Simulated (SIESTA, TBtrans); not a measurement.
# Transport through 13 atomic layers of AlAs(001), As-terminated, between Pd(100) leads (relaxed at zero bias, lead layers held), part 2 of 2

A study of how the conductance of 13 atomic layers of AlAs(001), As-terminated, between Pd(100) leads (relaxed at zero bias, lead layers held) changes with the level of theory. The current runs along the third cell vector; the first and last atoms are layers of the leads.

SIESTA 5.4.2 and TBtrans 5.4.2; PBE, numerical atomic orbitals (DZP), PseudoDojo norm-conserving files converted to PSML; other levels are named step by step (the session's first sound run).

So far, conductance (G₀): step 5 (transmission at zero bias, case PBE, DZP, periodic) 0.00230. Also open channels of the lead: step 5 3.16.

In doubt: a PseudoDojo file used here is known to give poor structures and forces (steps 6, 7), which bears on pressures, cells, forces and phonons.

## Step 6: The junction at zero bias, case basis SZP

This step: PBE, numerical atomic orbitals (SZP), PseudoDojo norm-conserving files converted to PSML; periodic run of the junction (SIESTA 5.4.2).

Changed here: basis SZP. A smaller basis is cheaper as a rule and a larger one more complete; the conductance shows what that is worth. The electrode was run again at this level first.

File DEV.fdf:

```
SystemLabel DEV
NumberOfAtoms 39
NumberOfSpecies 3
%block ChemicalSpeciesLabel
  1 46 Pd
  2 33 As
  3 13 Al
%endblock ChemicalSpeciesLabel
LatticeConstant 1.0 Ang
%block LatticeVectors
  3.940000 0.000000 0.000000
  0.000000 3.940000 0.000000
  0.000000 0.000000 44.831341
%endblock LatticeVectors
AtomicCoordinatesFormat Ang
%block AtomicCoordinatesAndAtomicSpecies
  0.000000 0.000000 0.985000 1
  1.970000 1.970000 0.985000 1
  1.970000 0.000000 2.955000 1
  0.000000 1.970000 2.955000 1
  0.000000 0.000000 4.925000 1
  1.970000 1.970000 4.925000 1
  1.970000 0.000000 6.895000 1
  0.000000 1.970000 6.895000 1
  0.000000 0.000000 8.902127 1
  1.970000 1.970000 8.851936 1
  1.970000 -0.000000 10.826100 1
  0.000000 1.970000 10.947727 1
  -0.000000 -0.000000 12.528078 2
  1.970000 0.000000 14.072189 3
  1.970000 1.970000 15.552217 2
  0.000000 1.970000 17.029981 3
  0.000000 -0.000000 18.497887 2
  1.970000 0.000000 19.964523 3
  1.970000 1.970000 21.429585 2
  0.000000 1.970000 22.895406 3
  0.000000 0.000000 24.361839 2
  1.970000 0.000000 25.831204 3
  1.970000 1.970000 27.310291 2
  0.000000 1.970000 28.790177 3
  -0.000000 -0.000000 30.333629 2
  1.970000 -0.000000 31.914616 1
  0.000000 1.970000 32.035548 1
  0.000000 -0.000000 33.959818 1
  1.970000 1.970000 34.010354 1
  1.970000 -0.000000 35.972271 1
  0.000000 1.970000 35.960470 1
  0.000000 0.000000 37.936341 1
  1.970000 1.970000 37.936341 1
  1.970000 0.000000 39.906341 1
  0.000000 1.970000 39.906341 1
  0.000000 0.000000 41.876341 1
  1.970000 1.970000 41.876341 1
  1.970000 0.000000 43.846341 1
  0.000000 1.970000 43.846341 1
%endblock AtomicCoordinatesAndAtomicSpecies
XC.Functional GGA
XC.Authors PBE
PAO.BasisSize SZP
PAO.EnergyShift 0.01 Ry
PAO.SplitNorm 0.15
Mesh.Cutoff 300 Ry
ElectronicTemperature 300 K
Spin non-polarized
MaxSCFIterations 200
SCF.MustConverge true
SCF.DM.Tolerance 0.0001
SCF.H.Tolerance 0.001 eV
SCF.Mixer.Method Pulay
SCF.Mixer.Weight 0.05
SCF.Mixer.History 10
WriteMullikenPop 1
%block kgrid.MonkhorstPack
  8 0 0 0.0
  0 8 0 0.0
  0 0 2 0.0
%endblock kgrid.MonkhorstPack
%block TS.Elecs
  Left
  Right
%endblock TS.Elecs
%block TS.Elec.Left
  HS ELEC.TSHS
  DM-init bulk
  chemical-potential Left
  semi-inf-direction -A3
  electrode-position 1
  bulk true
  Eta 0.0001 eV
  Out-of-core true
  tbt.Out-of-core false
%endblock TS.Elec.Left
%block TS.Elec.Right
  HS ELEC.TSHS
  DM-init bulk
  chemical-potential Right
  semi-inf-direction +A3
  electrode-position end -1
  bulk true
  Eta 0.0001 eV
  Out-of-core true
  tbt.Out-of-core false
%endblock TS.Elec.Right
%block TS.ChemPots
  Left
  Right
%endblock TS.ChemPots
%block TS.ChemPot.Left
  mu V/2
  contour.eq
    begin
      C-Left
      T-Left
    end
%endblock TS.ChemPot.Left
%block TS.Contour.C-Left
  part circle
  from -110.0 eV + V/2 to -10 kT + V/2
  points 40
  method g-legendre
%endblock TS.Contour.C-Left
%block TS.Contour.T-Left
  part tail
  from prev to inf
  points 10
  method g-fermi
%endblock TS.Contour.T-Left
%block TS.ChemPot.Right
  mu -V/2
  contour.eq
    begin
      C-Right
      T-Right
    end
%endblock TS.ChemPot.Right
%block TS.Contour.C-Right
  part circle
  from -110.0 eV - V/2 to -10 kT - V/2
  points 40
  method g-legendre
%endblock TS.Contour.C-Right
%block TS.Contour.T-Right
  part tail
  from prev to inf
  points 10
  method g-fermi
%endblock TS.Contour.T-Right
TS.Elecs.Neglect.Principal true
TS.Contours.Eq.Pole 2.5 eV
%block TS.Contours.nEq
  neq
%endblock TS.Contours.nEq
%block TS.Contour.nEq.neq
  part line
  from -|V|/2 - 5 kT to |V|/2 + 5 kT
  delta 0.02 eV
  method mid-rule
%endblock TS.Contour.nEq.neq
Diag.ParallelOverK true
SaveElectrostaticPotential true
DM.UseSaveDM true
SolutionMethod diagon
TS.HS.Save true
```

Run with:

```console
> OMP_NUM_THREADS=1 mpirun -n 4 siesta DEV.fdf > szp.scf0.out
```

Run time: 6.4 min. Hardware: 4 MPI ranks of Arm Neoverse V2, shared host; peak memory 1.5 GiB.

Numbers from this step:

* free energy: -116398.0013 eV
* Fermi energy: -5.088 eV
* orbitals: 490
* lead step: 0.01724 eV

Counted from each run's Fermi level, the end layer's on-site energies lie 0.017 eV from those of the bulk electrode, a small step on average. The largest force on an atom between the electrode layers is 0.50 eV/Å.

## Step 7: T(E) at 0 V, case basis SZP

This step: PBE, numerical atomic orbitals (SZP), PseudoDojo norm-conserving files converted to PSML; Hamiltonian of the periodic cell between leads' self-energies (TBtrans 5.4.2).

File TBT.fdf:

```
TS.Voltage 0 eV
TBT.HS DEV.TSHS
%block TBT.k
  14 0 0 0.0
  0 14 0 0.0
  0 0 1 0.0
%endblock TBT.k
%block TBT.Contour.line
  from -1.02 eV to 1.02 eV
  delta 0.04 eV
  method mid-rule
%endblock TBT.Contour.line
TBT.T.Bulk true
TBT.DOS.Gf true
TBT.T.Eig 0
TBT.Elecs.Eta 0.0001 eV
%include DEV.fdf
```

Run with:

```console
> OMP_NUM_THREADS=1 mpirun -n 4 tbtrans TBT.fdf > szp.tbt0.out
```

Elapsed: 2.3 min, on 4 MPI ranks; peak memory 0.22 GiB.

Numbers from this step:

* transmission at the Fermi level: 0.002520
* open channels of the lead: 3.078
* conductance: 0.002425 G₀
* conductance per area: 1.21e12 S/m²

One spin. The transmission by energy, zero at the Fermi level:

energy (eV), transmission and a bar:
```
   -1.000     0.0084 ############
   -0.920     0.0053 #######
   -0.800     0.0034 ####
   -0.720     0.0028 ###
   -0.600     0.0022 ##
   -0.520     0.0021 ##
   -0.440     0.0021 ##
   -0.320     0.0022 ##
   -0.240     0.0021 ##
   -0.160     0.0022 ##
   -0.040     0.0025 ##
    0.000     0.0025 ##
    0.040     0.0020 #
    0.120     0.0050 ######
    0.160     0.0025 ##
    0.240     0.0018 #
    0.320     0.0016 #
    0.440     0.0011 
    0.520     0.0014 #
    0.600     0.0014 #
    0.720     0.0022 ##
    0.760     0.0162 ########################
    0.800     0.0031 ###
    0.920     0.0105 ###############
    1.000     0.0200 ##############################
```

The conductance is 0.00243 G0, 5.6 % over that of the case PBE, DZP, periodic. Per area that is a resistance of 0.826 Ω µm².

## Step 8: Levels compared

This step: transmission of one junction over levels of basis, functional and code, with cost (SIESTA post-processed).

The levels are set side by side. They share one geometry, unless a row names other leads, so they differ by the settings that each row names.

Times from shared hosts. Ladder, by row:

```tsv
level	program	T at E_F, sum over listed spins	conductance (G0)	r.m.s. of T(E) from the first row	core-minutes, all zero-bias steps
PBE, DZP, periodic	TBtrans	0.002486	0.002297	0	81.51
basis SZP	TBtrans	0.00252	0.002425	0.004277	35.81
```

1e-10 stands for smaller values and for energies where a level's lead has no channel. Table of transmission by energy, zero at the Fermi level:

```tsv
energy (eV)	PBE, DZP, periodic	basis SZP
-1.000	0.00812	0.00844
-0.960	0.00620	0.00644
-0.880	0.00449	0.00451
-0.840	0.00368	0.00385
-0.800	0.00316	0.00343
-0.720	0.00261	0.00281
-0.680	0.00236	0.00253
-0.640	0.00224	0.00226
-0.560	0.00215	0.00215
-0.520	0.00200	0.00212
-0.440	0.00187	0.00213
-0.400	0.00185	0.00208
-0.360	0.00181	0.00195
-0.280	0.00213	0.00219
-0.240	0.00205	0.00212
-0.200	0.00265	0.00271
-0.120	0.00208	0.00237
-0.080	0.00221	0.00307
-0.040	0.00252	0.00255
0.000	0.00249	0.00252
0.040	0.00182	0.00198
0.080	0.00198	0.00192
0.120	0.00231	0.00502
0.160	0.0148	0.00248
0.200	0.00285	0.00196
0.240	0.00189	0.00180
0.280	0.00191	0.00178
0.360	0.00130	0.00123
0.400	0.00120	0.00107
0.440	0.00131	0.00106
0.520	0.00179	0.00143
0.560	0.00203	0.00150
0.640	0.00251	0.00131
0.680	0.00377	0.00138
0.720	0.0195	0.00217
0.800	0.0135	0.00313
0.840	0.0129	0.00802
0.880	0.0161	0.00712
0.960	0.0228	0.0153
1.000	0.0245	0.0200
```

## Step 9: Outcome

| Property | Result |
| --- | --- |
| conductance, PBE, DZP, periodic | 0.00230 G₀ |
| conductance, basis SZP | 0.00243 G₀ |
| largest force component left on a free atom in the relaxation shown, at its settings | 0.0763 eV/Å |

The conductance is 0.00230 G0 by PBE, DZP, periodic and spans 0.00230 (PBE, DZP, periodic) to 0.00243 G0 (basis SZP) over the 2 levels of the ladder counted here; side tests aren't counted. So the choice hardly matters here. In the case PBE, DZP, periodic the junction passes 0.072 % of what the lead's channels allow, which is tunnelling. Among rungs that give a conductance the cost spans 36 to 82 core-minutes on shared hosts, where costs within about 30 % count as alike and the number of cycles enters too; among the ladder's rungs the cheapest within 10 % of the conductance by PBE, DZP, periodic is basis SZP, a match at the Fermi level that need not hold over the whole curve. In the case PBE, DZP, periodic T(E) doesn't run one way near the Fermi level; it lies from 0.0018 to 0.0025 within 0.08 eV. The transverse mesh and the energy step were not refined, so the conductance is not shown to be converged. The barrier is strained to the lead's lattice, with one termination and registry; semilocal functionals give it too small a gap. Of the session's 8 records, 1 is not shown: repeated electrode runs and relaxations, cycles of the same form as earlier ones, some side tests of settings, or summaries that rest on unsound runs.

[Logs are printed without paths, hosts, clocks, repeated set-up lines and the standing remarks that a program may print on its own settings, such as how far it seeks lower states.]

[Hosts, paths, dates, database ids (printed as entryN), source tags and the programs' standing remarks are cut or masked in the printed files.]
